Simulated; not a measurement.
# How strongly the parts of twisted fluorographene bilayer, 52.66° (488 atoms) bind: runs compared

Aim: the interaction energy between the two parts of twisted fluorographene bilayer, 52.66° (488 atoms) and its distance dependence.

Computed with an electronic-structure code: Kohn-Sham DFT, PBE+D3(BJ), PAW (set soft_2), plane waves.

## (1) The cell as built

The cell holds 488 atoms: 244 C and 244 F. Its edges and angles: a = 20.307 Å, b = 20.307 Å, c = 25.140 Å, α = 90.0°, β = 90.0°, γ = 120.0°. It derives from CF (fluorographene). Fluorographene (a = 2.6 Å) under fluorographene (a = 2.6 Å), bilayer, commensurate cell of 61 unit cells a layer, twist 52.66 deg; facing planes 2.66 Å apart; 16 Å of vacuum; layers as built, displaced by a Gaussian of 0.01 Å. Regions: layer 1, 244 atoms (122 C and 122 F); layer 2, 244 atoms (122 C and 122 F). Vacuum lies along c.

## (2) The reference run

The reference is a single point at the end of the relaxation.

The parts (lower: layer 1 and upper: layer 2) keep their atoms where they stand in it, and shifted cells move the upper part rigidly.

Its input, with most atom lines left out:

```yaml
crystal:
  lattice:
    - [20.3066, 0.0, 0.0]
    - [-10.1533, 17.58603, 0.0]
    - [0.0, 0.0, 25.14]
  atoms:
    - { symbol: C, position: [0.08737, 0.8633, 0.391] }
    - { symbol: C, position: [0.0928, 0.79226, 0.3714] }
    - { symbol: F, position: [0.08744, 0.86332, 0.44554] }
    - { symbol: F, position: [0.09274, 0.79224, 0.31685] }
    - { symbol: C, position: [0.15295, 0.01085, 0.39091] }
    - { symbol: C, position: [0.15837, 0.93978, 0.37134] }
    - { symbol: F, position: [0.15301, 0.01087, 0.44545] }
    [... atom lines 8 to 488 left out ...]
kpoints:
  mp_grid: { grid: [3, 3, 1] }
hamiltonian:
  xc: pbe
  dispersion: d3bj
scf:
  occupations: { method: fixed }
output:
  forces: true
  populations: true
  dos:
    method: { smearing: { sigma: 0.15 } }
    de: 0.1
    projected: { site_lists: { C: [C], F: [F] } }
  eigenvalues: true
  write_density: true
  write_potential: true
  volumetric_format: npy
```

| Quantity | Value |
| --- | --- |
| free energy per atom | -529.1584 eV/atom |
| r.m.s. force component | 0.00334 eV/Å |

Filled and empty levels are parted by 3.10 eV (on the run's k-points); a semilocal functional tends to put such gaps too low.

## (3) The runs

Each row is one run, on 1 × NVIDIA GB200 with 32 threads of Arm Neoverse V2, shared host. The free energy is the program's total, comparable only between runs with the same functional, potentials and atoms, or as a whole against its parts.

| run | atoms | outcome | ionic steps, all passes | free energy (eV) | time | host memory (GiB) | planned on the GPU (GiB) |
| --- | --- | --- | --- | --- | --- | --- | --- |
| Single point at the start | 488 | converged | - | -258227.203 | 30 s | 3.4 | - |
| Relaxation | 488 | converged | 4 | -258229.297 | 85 s | 3.5 | - |
| Single point at the relaxed geometry | 488 | converged | - | -258229.297 | 77 s | 13 | - |
| The lower part alone | 244 | converged | - | -129113.221 | 26 s | 3.4 | - |
| The upper part alone | 244 | converged | - | -129113.221 | 26 s | 3.5 | - |
| Upper part moved by +0.3 Å | 488 | converged | - | -258229.043 | 40 s | 3.2 | - |
| Upper part moved by -0.3 Å | 488 | converged | - | -258228.408 | 37 s | 3.3 | - |
| Upper part moved by +0.8 Å | 488 | converged | - | -258228.262 | 37 s | 3.2 | - |
| Upper part moved by +1.6 Å | 488 | converged | - | -258227.425 | 37 s | 3.2 | - |
| Upper part moved by +3 Å | 488 | converged | - | -258226.877 | 35 s | 3.1 | - |
| Whole cell, r2SCAN+D4 | 488 | converged | - | -258744.692 | 71 s | 12 | - |
| Lower part, r2SCAN+D4 | 244 | converged | - | -129370.658 | 21 s | 3.1 | - |
| Upper part, r2SCAN+D4 | 244 | converged | - | -129370.658 | 21 s | 3.2 | - |
| Whole cell, revPBE+D3(BJ) | 488 | converged | - | -258863.333 | 31 s | 3.4 | - |
| Lower part, revPBE+D3(BJ) | 244 | converged | - | -129430.256 | 12 s | 2.7 | 178 |
| Upper part, revPBE+D3(BJ) | 244 | converged | - | -129430.256 | 12 s | 2.8 | 178 |
| Whole cell, LDA | 488 | converged | - | -252712.256 | 27 s | 3.3 | - |
| Lower part, LDA | 244 | converged | - | -126355.375 | 11 s | 2.6 | 178 |
| Upper part, LDA | 244 | converged | - | -126355.375 | 11 s | 2.6 | 178 |

In some runs the program notes that it cut back its plan to fit the GPU's memory, it cut back its work space to fit the memory limit and the exchange-correlation potential is rough where the density is thin.

## (4) Interaction energy

Whole cell less its two parts, each frozen at the geometry of the whole and solved in the same cell with the same functional, so that energy zeros cancel. The upper part is 'layer 2' and the lower part 'layer 1'. The nearest atoms of the two parts stand 2.79 Å apart. The face is 357.1 Å².

| functional | interaction energy (eV) | of it, the added dispersion term (eV) | per area (meV/Å²) | per area (J/m²) | per atom of the upper part (meV) |
| --- | --- | --- | --- | --- | --- |
| PBE+D3(BJ) | -2.855 | -3.067 | -8.0 | -0.13 | -11.7 |
| r2SCAN+D4 | -3.376 | -2.311 | -9.5 | -0.15 | -13.8 |
| revPBE+D3(BJ) | -2.820 | -4.370 | -7.9 | -0.13 | -11.6 |
| LDA | -1.506 | - | -4.2 | -0.07 | -6.2 |

## (5) Energy against separation

The upper part is moved rigidly along the normal from its place in the reference.

| shift (Å) | energy change (eV) | per area (meV/Å²) | share of the binding lost (%) | gap (eV) |
| --- | --- | --- | --- | --- |
| -0.3 | 0.889 | 2.49 | - | 3.08 |
| +0.0 | 0.000 | 0.00 | - | 3.10 |
| +0.3 | 0.254 | 0.71 | 9 | 3.11 |
| +0.8 | 1.035 | 2.90 | 36 | 3.13 |
| +1.6 | 1.872 | 5.24 | 66 | 3.17 |
| +3.0 | 2.420 | 6.78 | 85 | 3.20 |

## (6) Levels of whole and parts

| cell | gap (eV) | vacuum level at the upper face, over the highest filled level, or over E_F where no gap is given (eV) | moment (μB) |
| --- | --- | --- | --- |
| whole | 3.10 | 7.70 | no spin |
| lower part | 3.21 | 7.69 | no spin |
| upper part | 3.21 | 7.70 | no spin |

## (7) What came out

The parts bind with 8.0 meV/Å² (2.86 eV for the cell) at the level PBE+D3(BJ). The added dispersion term contributes -3.067 eV, the functional itself 0.212 eV. At this one geometry the functionals range from -9.5 (r2SCAN+D4) to -4.2 meV/Å² (LDA). The curvature over ±0.3 Å is 0.57×10²⁰ N/m³, and the energy rises faster on the near side. At +3.0 Å, 85 % of the binding is lost; the shift also narrows the vacuum to the periodic image. On the run's k-points the gap of the whole, 3.10 eV, lies 0.11 eV under the smaller of the parts'.

Caveats: The functionals run at their own default cutoffs. The parts are frozen, so the energy of their deformation isn't counted. No correction is made for dipoles across the vacuum, and the parts also feel their periodic images through it.

The DFT runs together took 11 min of wall time.

[Logs are printed without paths, hosts, clocks, repeated set-up lines and the standing remarks that a program may print on its own settings, such as how far it seeks lower states.]

[Hosts, paths, dates, database ids (printed as entryN), source tags and the programs' standing remarks are cut or masked in the printed files.]
